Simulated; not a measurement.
# Stack of 1T-VSeTe under Y2NF2 MXene, shifted by a third of the diagonal in a perpendicular field, part 2 of 5

Wanted: the out-of-plane response of the stack of 1T-VSeTe under Y2NF2 MXene, shifted by a third of the diagonal. A positive field points along +c.

Plane-wave DFT, PBE+U-D4, built-in PAW.

So far. Step 2 (Relaxation): The lattice constant a goes from 3.436 to 3.544 Å.

**3. Atoms held, field 0**

A sawtooth potential applies the field, turning back in the middle of the vacuum. With the dipole correction the typed value is the field outside the slab. The induced dipole is small, so the SCF threshold is tight.

The cell differs from the one that the last finished run ended in (c 53.977 → 28.666 Å).

Input file input.yaml:

```yaml
crystal:
  lattice:
    - [3.543690269, 0.0, 0.0]
    - [-1.7718451345, 3.0689257961, 0.0]
    - [0.0, 0.0, 28.6663164813]
  atoms:
    - { symbol: Te, position: [0.6666666667, 0.3333333333, 0.3139573236], spin: -0.13 }
    - { symbol: V, position: [0.0, 0.0, 0.3824189975], spin: 1.97 }
    - { symbol: Se, position: [0.3333333333, 0.6666666667, 0.4331371658], spin: -0.16 }
    - { symbol: F, position: [0.6666666667, 0.3333333333, 0.5171400917] }
    - { symbol: "Y", position: [0.0, 0.0, 0.5511579473] }
    - { symbol: "N", position: [0.3333333333, 0.6666666667, 0.5986347603] }
    - { symbol: "Y", position: [0.6666666667, 0.3333333333, 0.6440212392] }
    - { symbol: F, position: [0.0, 0.0, 0.6860426764] }
magnetization:
  spin_polarized: true
kpoints:
  mp_grid: { grid: [18, 18, 1] }
  band_path:
    path: [[0, 0, 0], [0.5, 0, 0], [0.33333333, 0.33333333, 0], [0, 0, 0]]
    npoints: 16
hamiltonian:
  xc: pbe
  dispersion: d4
  hubbard: { sites: [{ species: V, l: d, u_eff: 4.0 }] }
scf:
  occupations: { method: fermi_dirac, width: 0.02585 }
  convergence: { dr2_threshold: 1.0e-10 }
efield:
  axis: 3
  dipole_correction: true
  ramp_position: 0.97
  ramp_width: 0.06
  amplitude: 0
output:
  dos: { projected: true, e_range: [-6, 5] }
  bader: true
  write_potential: true
  write_density: true
  volumetric_format: npy
  elf: true
```

The run is started by

```console
$ dft run input.yaml --threads 8 --pin off --max-ram 12288MiB --backend cpu --events-out ev --progress --plain --runs-dir out
```

Numbers of over 12 decimals in the logs are rounded to 6 here.

Output:

```text
[...]
Crystal: 8 atoms, lattice volume = 311.755 Å³
Basis set: ecut = 420 eV, 6053 PW (Γ)
Bands: 53, of which v1, the nominal top of the filled ones, is band 43 counted from 1 (42 counted from 0)
Symmetry: 6 space group operations
k-points: 37 of 324 (time reversal used)
[...]
Starting moments: Σ|m| = 2.26 μB on 3 of 8 sites
[...]
SCF iter   1: F=—  HF=-25072.214319 eV  |F-HF|=—  |Δ(HF+E_count)|=         —  Δρ=3.27e-2 (↑3.25e-2 ↓3.27e-2)  dr2=3.14e1  dr2_m=1.32e-1  M=1.684 μB ∫|m|=2.652 μB  β_m=1.00  ethr=3.10e-3  p=-0.000 e·Å  D=-7.72e-8 V/Å  ΔV_dip=0.00 eV  dr2_dipole=5.06e0  V_vac-E_F(+/−)=6.31/6.31 eV  ⟨swp⟩=8.6  Hψ=16653  notcnv=0
efield: sawtooth ramp at fractional position 0.9700 (set: `efield.ramp_position`, or a place that a band, a saddle search or an elastic batch's reference lends), width 0.0600; the density the first Hamiltonian is built on has a dipole p = -0.000 e·Å; the dipole correction subtracts the counter field D = -7.72e-8 V/Å, which shifts the + side's vacuum level by +0.00 eV against the − side's; the planar-averaged density in the ramp window peaks in size at 4.0e-6 e/Å³
[...]
SCF iter   2: F=—  HF=-25069.194579 eV  |F-HF|=—  |Δ(HF+E_count)|=    3.02e0  Δρ=2.72e-2 (↑2.72e-2 ↓1.45e-2)  dr2=1.09e1  dr2_m=4.55e-1  M=2.355 μB ∫|m|=3.497 μB  β_m=1.00  ethr=3.10e-3  p=-0.000 e·Å  D=-6.74e-8 V/Å  ΔV_dip=0.00 eV  dr2_dipole=3.38e-3  V_vac-E_F(+/−)=6.59/6.59 eV  ⟨swp⟩=3.0  Hψ=7269  notcnv=0  defer=217  κ⁻¹=1.0e0(r=1)
[...]
SCF iter  11: F=—  HF=-25068.835187 eV  |F-HF|=—  |Δ(HF+E_count)|=   8.43e-1  Δρ=2.10e-2 (↑2.10e-2 ↓3.98e-3)  dr2=2.27e1  dr2_m=3.13e-1  M=2.609 μB ∫|m|=3.648 μB  β_m=1.20  ethr=2.68e-4  p=0.059 e·Å  D=3.40e-2 V/Å  ΔV_dip=-0.97 eV  dr2_dipole=8.98e0  V_vac-E_F(+/−)=4.07/5.04 eV  ⟨swp⟩=5.5  Hψ=9693  notcnv=0  defer=234  κ⁻¹=1.0e0(r=1)
density mixer auto → broyden: gapped, with many states about μ (density of states about μ 0.46 of a free-electron gas's, 62 screened modes)
SCF iter  12: F=—  HF=-25068.082043 eV  |F-HF|=—  |Δ(HF+E_count)|=   7.53e-1  Δρ=5.25e-3 (↑5.25e-3 ↓2.87e-3)  dr2=2.23e0  dr2_m=2.54e-2  M=2.229 μB ∫|m|=3.340 μB  β_m=1.20  ethr=2.68e-4  p=0.184 e·Å  D=1.07e-1 V/Å  ΔV_dip=-3.07 eV  dr2_dipole=1.04e0  V_vac-E_F(+/−)=2.59/5.66 eV  ⟨swp⟩=3.8  Hψ=6236  notcnv=0  defer=305  κ⁻¹=1.2e-2(r=2)
[...]
SCF iter  91: F=-25068.294074 eV  HF=-25068.294074 eV  |F-HF|=2.18e-11  |Δ(HF+E_count)|=  2.04e-10  Δρ=5.94e-8 (↑5.94e-8 ↓4.47e-8)  dr2=6.51e-11  dr2_m=6.31e-13  M=1.848 μB ∫|m|=2.757 μB  ethr=1.00e-12  p=0.132 e·Å  D=7.66e-2 V/Å  ΔV_dip=-2.20 eV  dr2_dipole=7.07e-13  V_vac-E_F(+/−)=2.71/4.91 eV  ⟨swp⟩=22.1  Hψ=22432  notcnv=0
SCF 1 converged in 91 iterations: F = -25068.294074 eV  dr2 = 6.51e-11
[...]
Symmetry: 2 space group operations
k-points: 91 of 324 (time reversal used)
[...]
SCF iter   1: F=—  HF=-25068.294074 eV  |F-HF|=—  |Δ(HF+E_count)|=         —  Δρ=6.80e-8 (↑6.80e-8 ↓5.62e-8)  dr2=6.99e-11  dr2_m=9.42e-13  M=1.848 μB ∫|m|=2.757 μB  ethr=1.00e-12  p=0.132 e·Å  D=7.66e-2 V/Å  ΔV_dip=-2.20 eV  dr2_dipole=7.47e-13  V_vac-E_F(+/−)=2.71/4.91 eV  ⟨swp⟩=1.9  Hψ=48151  notcnv=0
efield: sawtooth ramp at fractional position 0.9700 (kept from the solve that this one continues, or follows in the run), width 0.0600; the density the first Hamiltonian is built on has a dipole p = 0.132 e·Å; the dipole correction subtracts the counter field D = 7.66e-2 V/Å, which shifts the + side's vacuum level by -2.20 eV against the − side's; the planar-averaged density in the ramp window peaks in size at 3.7e-6 e/Å³
[...]
SCF iter   2: F=—  HF=-25068.294075 eV  |F-HF|=—  |Δ(HF+E_count)|=   1.26e-6  Δρ=2.12e-5 (↑2.12e-5 ↓1.24e-5)  dr2=1.55e-5  dr2_m=9.28e-8  M=1.848 μB ∫|m|=2.758 μB  ethr=1.16e-6  p=0.132 e·Å  D=7.66e-2 V/Å  ΔV_dip=-2.19 eV  dr2_dipole=2.91e-8  V_vac-E_F(+/−)=2.71/4.91 eV  ⟨swp⟩=1.0  Hψ=25935  notcnv=0
[...]
SCF iter   6: F=-25068.294074 eV  HF=-25068.294074 eV  |F-HF|=4.73e-11  |Δ(HF+E_count)|=  8.37e-11  Δρ=2.40e-8 (↑2.26e-8 ↓2.40e-8)  dr2=7.70e-12  dr2_m=3.58e-13  M=1.848 μB ∫|m|=2.757 μB  ethr=1.00e-12  p=0.132 e·Å  D=7.66e-2 V/Å  ΔV_dip=-2.20 eV  dr2_dipole=7.45e-14  V_vac-E_F(+/−)=2.71/4.91 eV  ⟨swp⟩=1.8  Hψ=25437  notcnv=0
an SCF along what the orbitals of the run's state read of its open shells (or to have them read: on a GPU, or by another smearing), with 4 of the crystal's symmetry operations given up (91 k-points in place of 37), reached no lower state that the run goes on to. This is no proof of a minimum
[...]
this state was not tested for a lower state beside it, because the mixer in use, unlike msr1, does not test its closes by its own steps (another_mixer; see scf.mixing.algorithm and scf.lower_state_search)
NSCF: frozen V_eff on 49 k-points
[...]
SCF converged after 91 iterations
Magnetization: 1.8478 μB (43.9239 up, 42.0761 down)
Absolute magnetization: 2.7472 μB (∫|ρ↑−ρ↓|, with the PAW one-centre terms)
[...]
Per-site moments (μB) at R_I (Å): [(-0.139531, 1.169457), (1.965321, 1.035346), (-0.158134, 1.035346), (-0.00286257, 0.934917), (-0.000196408, 0.934917), (-0.000349605, 1.000147), (0.000133616, 0.979370), (8.416969664207895e-6, 0.979370)]
Free energy (F): -25068.294074 eV
[...]
Internal energy: -25068.288947 eV  (E = F + TS)
E sigma→0 (E₀):  -25068.291510 eV
Entropy (-TS):   -0.005127 eV (-0.641 meV/atom)
Fermi energy:    3.162591 eV
Dipole field:    D = 0.076600 V/Å  (p = 0.131972 e·Å, saw-weighted, corrected)
Work function:   Φ+ = 2.7122 eV   Φ− = 4.9080 eV
Levels:          The Fermi level and band energies are counted from a zero that moves with the ramp; work functions are not
[...]
--- Band table (eV; the first three rows and the last of 74) ---
  k-point 0 ↑: bands = [... 39 lower, 1.1816, 1.2565, 1.2565, 3.8938, 4.1766, 4.3352, 4.3352, 4.5935, ... 6 higher]
  k-point 1 ↑: bands = [... 39 lower, 0.9701, 1.2426, 1.4671, 3.8590, 4.0975, 4.3190, 4.3859, 4.4774, ... 6 higher]
  k-point 2 ↑: bands = [... 39 lower, 0.7458, 1.2101, 1.6775, 3.4270, 3.9582, 4.2707, 4.4280, 4.4890, ... 6 higher]
  k-point 36 ↓: bands = [... 39 lower, 0.0154, 0.9591, 1.4688, 4.3107, 4.6640, 4.8194, 5.8781, 5.9432, ... 6 higher]
Occupation matrices written to <dir>
--- Bader charges: 8 sites ---
  site symbol  charge [e]  shift [e]    m [muB]
     0     Te     -0.5222     0.0014    -0.1676
     1      V      1.2621     0.0007     2.1639
     2     Se     -0.8880     0.0007    -0.1429
     3      F     -0.8476     0.0001    -0.0049
     4      Y      1.9578     0.0002    -0.0008
     5      N     -1.9900     0.0002    -0.0003
     6      Y      1.8720     0.0002     0.0003
     7      F     -0.8440     0.0001     0.0000
  estimated error of the sums over rays = 7.4e-4 e
```

Wall time 23 min (8 threads of Arm Neoverse N1, shared host); peak memory 6.3 GiB.

Numbers from this step:

| Property | Result |
| --- | --- |
| energy at zero smearing | -25068.2915 eV |
| total moment | 1.848 μB |
| site moments | -0.1395, 1.965, -0.1581, -0.002863, -1.96e-4, -3.50e-4, 1.34e-4, 8.42e-6 μB |
| work function, upper face | 2.712 eV |
| work function, lower face | 4.908 eV |
| dipole along the normal | 0.1320 e·Å |
| step between the vacuum levels | -2.196 eV |

Running mean over a fixed 2.5 Å (it still follows the layers) of the planar mean; the ramp of the sawtooth is left out. The electron's electrostatic potential energy less the Fermi level by z:

```csv
z (Å),electron's electrostatic potential energy less the Fermi level (eV)
4,4.91
5,4.90
6,4.84
7,3.74
8,1.34
9,-1.56
10,-3.74
11,-5.31
12,-4.64
13,-1.09
14,-2.22
15,-7.72
16,-10.4
17,-9.28
18,-9.98
19,-9.20
20,-3.38
21,1.32
22,2.68
23,2.71
24,2.71
25,2.71
```

The density of states has structure finer than the step of the table below, so its rows give means over 0.2 eV, whole bins alone (the curve runs from -6 to 1.99 eV). Peaks (eV: height): total -4.48: 12.8, -4.40: 12.8, -3.99: 13.9, -3.85: 25.4, -3.11: 11.6, -2.94: 11.5, 1.33: 12.5; up -4.48: 8.50, -4.40: 7.43, -3.99: 7.45, -3.85: 12.1, -3.11: 11.1, -2.94: 11.0, 1.33: 11.5; down -4.43: 5.44, -4.13: 4.61, -4.04: 5.86, -3.99: 6.44, -3.85: 13.3, -3.68: 6.60, -1.70: 5.97.

Density of states against energy, zero at the Fermi level; means over each step; values in states/eV a cell:

| energy (eV) | total | up | down |
| --- | --- | --- | --- |
| -5.8 | 0 | 0 | 0 |
| -5.6 | 0.245 | 0.245 | 0 |
| -5.4 | 0.492 | 0.492 | 0 |
| -5.2 | 0.543 | 0.543 | 0 |
| -5.0 | 0.757 | 0.644 | 0.113 |
| -4.8 | 1.28 | 0.818 | 0.458 |
| -4.6 | 2.33 | 1.33 | 1.00 |
| -4.4 | 9.57 | 5.47 | 4.10 |
| -4.2 | 5.80 | 2.62 | 3.17 |
| -4.0 | 8.88 | 4.45 | 4.43 |
| -3.8 | 13.2 | 6.12 | 7.10 |
| -3.6 | 4.38 | 1.98 | 2.39 |
| -3.4 | 1.13 | 0.550 | 0.582 |
| -3.2 | 3.43 | 2.85 | 0.578 |
| -3.0 | 6.23 | 5.64 | 0.587 |
| -2.8 | 2.59 | 0.682 | 1.91 |
| -2.6 | 2.36 | 0.806 | 1.56 |
| -2.4 | 3.69 | 2.19 | 1.50 |
| -2.2 | 2.73 | 1.39 | 1.34 |
| -2.0 | 3.90 | 2.74 | 1.16 |
| -1.8 | 4.94 | 2.16 | 2.79 |
| -1.6 | 4.74 | 1.82 | 2.92 |
| -1.4 | 4.93 | 3.15 | 1.78 |
| -1.2 | 1.90 | 0.756 | 1.14 |
| -1.0 | 0.932 | 0.519 | 0.413 |
| -0.8 | 0.948 | 0.525 | 0.423 |
| -0.6 | 1.97 | 1.13 | 0.845 |
| -0.4 | 2.35 | 1.17 | 1.19 |
| -0.2 | 2.35 | 1.29 | 1.06 |
| 0.0 | 2.14 | 1.15 | 0.987 |
| 0.2 | 2.09 | 1.12 | 0.975 |
| 0.4 | 2.36 | 1.24 | 1.12 |
| 0.6 | 1.87 | 1.01 | 0.854 |
| 0.8 | 2.01 | 1.05 | 0.958 |
| 1.0 | 2.39 | 1.45 | 0.941 |
| 1.2 | 5.18 | 3.81 | 1.37 |
| 1.4 | 5.46 | 4.20 | 1.26 |
| 1.6 | 3.76 | 2.57 | 1.19 |
| 1.8 | 4.07 | 2.44 | 1.62 |

Projected DOS per atom over height of the atomic layer and energy from the Fermi level. Layers: Te V Se F Y N Y F from below.

Values in states/eV, 22 rows by 8 columns, each cell a mean:
```
0.23 1.13 0.29 0.04 0.71 0.16 1.08 0.06
0.33 1.87 0.31 0.04 0.80 0.15 1.17 0.07
0.41 0.97 0.19 0.04 0.74 0.10 0.97 0.04
0.27 0.14 0.10 0.03 0.47 0.05 0.67 0.04
0.39 0.17 0.12 0.05 0.58 0.07 0.79 0.05
0.56 0.20 0.14 0.05 0.48 0.04 0.61 0.04
0.83 0.25 0.15 0.05 0.41 0.02 0.50 0.03
0.54 0.22 0.11 0.03 0.20 0.01 0.24 0.02
0.56 0.40 0.42 0.00 0.01 0.00 0.01 0.00
1.45 1.28 1.81 0.02 0.03 0.00 0.00 0.00
1.77 1.34 1.53 0.02 0.02 0.00 0.00 0.00
1.02 0.99 0.99 0.02 0.02 0.00 0.00 0.00
0.77 0.75 1.37 0.04 0.03 0.01 0.00 0.00
0.92 1.93 1.53 0.04 0.03 0.01 0.00 0.00
0.56 0.87 0.83 0.02 0.01 0.01 0.00 0.00
0.70 0.48 0.84 0.12 0.43 2.79 0.51 0.07
0.95 0.49 1.11 0.24 0.91 5.04 0.98 0.17
0.99 0.64 1.10 0.21 0.68 3.02 0.77 0.19
0.39 0.43 0.46 0.02 0.05 0.17 0.04 0.01
0.15 0.27 0.20 0.01 0.00 0.00 0.00 0.00
0.11 0.18 0.12 0.01 0.00 0.00 0.00 0.00
0.00 0.00 0.00 0.00 0.00 0.00 0.00 0.00
```
Columns: height of the atomic layer (Å) from 9 to 19.7 (not evenly spaced); rows upwards: energy from the Fermi level (eV) from -5.96 to 1.96.

Projected DOS per atom, spin up over height of the atomic layer and energy from the Fermi level. Layers: Te V Se F Y N Y F from below.

Values in states/eV, 22 rows by 8 columns, each cell a mean:
```
0.22 0.74 0.27 0.02 0.37 0.08 0.54 0.03
0.28 1.85 0.29 0.02 0.41 0.08 0.58 0.03
0.29 0.94 0.16 0.02 0.39 0.05 0.48 0.02
0.13 0.10 0.08 0.02 0.24 0.03 0.34 0.02
0.18 0.11 0.09 0.02 0.29 0.04 0.40 0.03
0.27 0.14 0.11 0.02 0.24 0.02 0.31 0.02
0.37 0.18 0.12 0.02 0.20 0.01 0.25 0.02
0.29 0.17 0.09 0.01 0.09 0.00 0.11 0.01
0.24 0.26 0.19 0.00 0.00 0.00 0.00 0.00
0.66 1.00 0.86 0.01 0.02 0.00 0.00 0.00
0.56 0.94 0.65 0.01 0.01 0.00 0.00 0.00
0.66 0.80 0.31 0.01 0.01 0.00 0.00 0.00
0.33 0.54 0.41 0.01 0.01 0.00 0.00 0.00
0.56 1.80 0.92 0.02 0.02 0.01 0.00 0.00
0.40 0.80 0.50 0.01 0.01 0.00 0.00 0.00
0.16 0.33 0.30 0.05 0.21 1.36 0.25 0.03
0.37 0.34 0.36 0.12 0.47 2.60 0.51 0.09
0.56 0.50 0.58 0.11 0.33 1.46 0.38 0.09
0.16 0.35 0.31 0.01 0.02 0.08 0.02 0.01
0.12 0.26 0.19 0.01 0.00 0.00 0.00 0.00
0.11 0.18 0.12 0.01 0.00 0.00 0.00 0.00
0.00 0.00 0.00 0.00 0.00 0.00 0.00 0.00
```
Columns: height of the atomic layer (Å) from 9 to 19.7 (not evenly spaced); rows upwards: energy from the Fermi level (eV) from -5.96 to 1.96.

Projected DOS per atom, spin down over height of the atomic layer and energy from the Fermi level. Layers: Te V Se F Y N Y F from below.

Ten even steps from '_' (0.00 states/eV) to '@' (2.44 states/eV), each cell a mean:
```
__..____..__::__
________..__::__
________..__..__
____________..__
________..__..__
..__________..__
..__________..__
..______________
..______________
--..--__________
==..--__________
..__::__________
..__--__________
..__::__________
____..__________
::__::____++..__
::__--__..@@..__
..__::__..**..__
________________
________________
________________
________________
```
Columns: height of the atomic layer (Å) from 9 to 19.7 (not evenly spaced); rows upwards: energy from the Fermi level (eV) from -5.96 to 1.96.

Deep bands are left out, so band numbers here count from the lowest band kept and differ from the log's. Electronic bands along the path, in eV, zero at the Fermi level; # counts the bands kept:

| point | up #16 | up #17 | up #18 | up #19 | down #14 | down #15 | down #16 | down #17 |
| --- | --- | --- | --- | --- | --- | --- | --- | --- |
| Γ | 0.73 | 1.01 | 1.17 | 1.17 | 0.90 | 1.18 | 1.18 | 1.50 |
| halfway | -1.32 | 0.02 | 0.71 | 1.05 | -1.43 | 0.01 | 0.36 | 1.61 |
| M | -1.34 | -0.69 | -0.30 | 1.30 | -1.73 | -0.70 | -0.31 | 1.76 |
| halfway | -1.27 | -0.93 | -0.03 | 1.34 | -1.84 | -1.71 | -0.04 | 2.21 |
| K | -1.41 | -1.21 | 1.11 | 1.33 | -2.20 | -1.69 | 1.15 | 1.50 |
| halfway | -1.39 | -0.01 | 0.54 | 0.72 | -1.46 | -0.58 | 0.54 | 0.72 |
| Γ | 0.73 | 1.01 | 1.17 | 1.17 | 0.90 | 1.18 | 1.18 | 1.50 |

Site moment by atom:

| atom | site moment (μB) |
| --- | --- |
| Te1 | -0.14 |
| V2 | 1.97 |
| Se3 | -0.16 |
| F4 | 0.00 |
| Y5 | 0.00 |
| N6 | 0.00 |
| Y7 | 0.00 |
| F8 | 0.00 |

Spin density in the ca plane at fractional y = 0.333, with atoms of Te and F and Y within 0.2 Å of it.

Ten even steps from '0' (-0.03 e/Å³) to '9' (0.11 e/Å³), each cell a mean:
```
11100001234431111111111111111111111111111111
11001100122321111111111111111111111111111111
11011110012221111111111111111111111111111111
11011100012221111111111111111111111111111111
11100000123321111111111111111111111111111111
11110001345531111111111111111111111111111111
11111112588531001111111111111111111111111111
11111113699531001111111111111111111111111111
11111112466531001111111111111111111111111111
```
Columns run along c (16.0 Å, from fractional 0.26 to 0.81 of the cell), rows up along a (3.5 Å). Atoms in or near the plane, at fractional coordinates: Te at (0.31, 0.67), F at (0.52, 0.67), Y at (0.64, 0.67).

Electrostatic potential energy in the ca plane at fractional y = 0.333, with atoms of Te and F and Y within 0.2 Å of it. With pseudopotentials it is smooth inside the atoms' cores, unlike the true potential.

Ten even steps from '0' (-42 eV) to '9' (7 eV), each cell a mean:
```
99875557899999999999988888988644578999999999
99768975899999999998326899986200158999999999
99679995799999999995002899984000037899999999
99669995899999999996103899985000047899999999
99856756899999999999768888987411368999999999
99987678988899999999988788998766789999999999
99999999887888889999987678899988899999999999
99999999887788789999887667899998999999999999
99998889988888889999987778899888889999999999
```
Columns run along c (16.0 Å, from fractional 0.26 to 0.81 of the cell; values clipped at the 3rd and 97th percentile), rows up along a (3.5 Å). Atoms in or near the plane, at fractional coordinates: Te at (0.31, 0.67), F at (0.52, 0.67), Y at (0.64, 0.67).

Valence density in the ca plane at fractional y = 0.333, with atoms of Te and F and Y within 0.2 Å of it. It is the smooth field of the valence electrons, not physical close to the nuclei.

Ten steps, logarithmic in the rise over the least value, from '0' (0 e/Å³) to '9' (15 e/Å³), each cell a mean:
```
00000000000123343221111111100123211111123432
00000000000135786321100100001367521111246664
00000000000136998421100000001589731001356665
00000000000136897421100000001478631111256664
00000000000123564321111111001244321111235553
00000000000012232211112221100011111111122221
00000000000001111111222332210001122222211111
00000000000001111111222332210001122222211111
00000000000011222111122222110001122222211111
```
Columns run along c (16.0 Å, from fractional 0.13 to 0.69 of the cell), rows up along a (3.5 Å). Atoms in or near the plane, at fractional coordinates: Te at (0.31, 0.67), F at (0.52, 0.67), Y at (0.64, 0.67).

The work function of the upper face is 2.71 eV.

**4. Single point, field 0.1 V/Å**

input.yaml: that of step 3 with these lines changed.

```diff
@@ -31,8 +31,6 @@
   dipole_correction: true
-  ramp_position: 0.97
-  ramp_width: 0.06
-  amplitude: 0
+  ramp_position: 0.944
+  ramp_width: 0.0881
+  amplitude: 0.1
 output:
-  dos: { projected: true, e_range: [-6, 5] }
-  bader: true
   write_potential: true
@@ -40,2 +38 @@
   volumetric_format: npy
-  elf: true
```

Output:

```text
[...]
Crystal: 8 atoms, lattice volume = 311.755 Å³
Basis set: ecut = 420 eV, 6053 PW (Γ)
Bands: 53, of which v1, the nominal top of the filled ones, is band 43 counted from 1 (42 counted from 0)
Symmetry: 6 space group operations
k-points: 37 of 324 (time reversal used)
[...]
Starting moments: Σ|m| = 2.26 μB on 3 of 8 sites
[...]
k-point 1 ↑: bands = [... 39 lower, 0.9211, 1.1984, 1.4171, 3.8163, 4.0983, 4.2913, 4.3465, 4.4469, ... 6 higher]
  k-point 2 ↑: bands = [... 39 lower, 0.6984, 1.1656, 1.6260, 3.3811, 3.9278, 4.2389, 4.3827, 4.4911, ... 6 higher]
  k-point 36 ↓: bands = [... 39 lower, -0.0306, 0.9141, 1.4156, 4.2765, 4.6250, 4.7855, 5.8437, 5.8951, ... 6 higher]
Occupation matrices written to <dir>
[key lines of the parts left out:]
SCF converged after 95 iterations
Magnetization: 1.8504 μB (43.9252 up, 42.0748 down)
Free energy (F): -25068.310901 eV
Fermi energy:    3.120988 eV
Dipole field:    D = 0.118749 V/Å  (p = 0.204589 e·Å, saw-weighted, corrected)
```

Run time: 20 min. Hardware: 8 threads; peak memory 6.4 GiB; 2.1 h of CPU time.

The dipole is 0.205 e·Å, 0.0726 e·Å from its value without field.

**5. Atoms held, field -0.1 V/Å**

input.yaml: that of step 4 with these lines changed.

```diff
@@ -33,3 +33,3 @@
   ramp_width: 0.0881
-  amplitude: 0.1
+  amplitude: -0.1
 output:
```

Output:

```text
[...]
Crystal: 8 atoms, lattice volume = 311.755 Å³
Basis set: ecut = 420 eV, 6053 PW (Γ)
Bands: 53, of which v1, the nominal top of the filled ones, is band 43 counted from 1 (42 counted from 0)
Symmetry: 6 space group operations
k-points: 37 of 324 (time reversal used)
[...]
Starting moments: Σ|m| = 2.26 μB on 3 of 8 sites
[...]
k-point 1 ↑: bands = [... 39 lower, 0.9659, 1.2337, 1.4640, 3.8457, 4.0314, 4.2934, 4.3721, 4.4577, ... 6 higher]
  k-point 2 ↑: bands = [... 39 lower, 0.7400, 1.2014, 1.6758, 3.4198, 3.9320, 4.2377, 4.4200, 4.4310, ... 6 higher]
  k-point 36 ↓: bands = [... 39 lower, 0.0083, 0.9509, 1.4689, 4.2918, 4.6500, 4.8000, 5.8589, 5.9387, ... 6 higher]
Occupation matrices written to <dir>
[key lines of the parts left out:]
SCF converged after 93 iterations
Magnetization: 1.8454 μB (43.9227 up, 42.0773 down)
Free energy (F): -25068.284505 eV
Fermi energy:    3.151089 eV
Dipole field:    D = 0.034468 V/Å  (p = 0.059385 e·Å, saw-weighted, corrected)
```

Wall time 16 min (8 threads); peak memory 6.3 GiB.

The dipole is 0.0594 e·Å, -0.0726 e·Å from its value without field.

[end of part 2 of 5]

[Logs are printed without paths, hosts, clocks, repeated set-up lines and the standing remarks that a program may print on its own settings, such as how far it seeks lower states.]

[Hosts, paths, dates, database ids (printed as entryN), source tags and the programs' standing remarks are cut or masked in the printed files.]

[Maps of the electrostatic potential energy from the program leave out the sawtooth potential of an applied field or a dipole correction, so their vacuum need not be flat; planar profiles and work functions include it.]

[The density of states shown here was stored with 400 of the rows of the run's finer table, so its peaks can read low, often by over a quarter, or be missed, and its means over a window can be off by a tenth or more.]
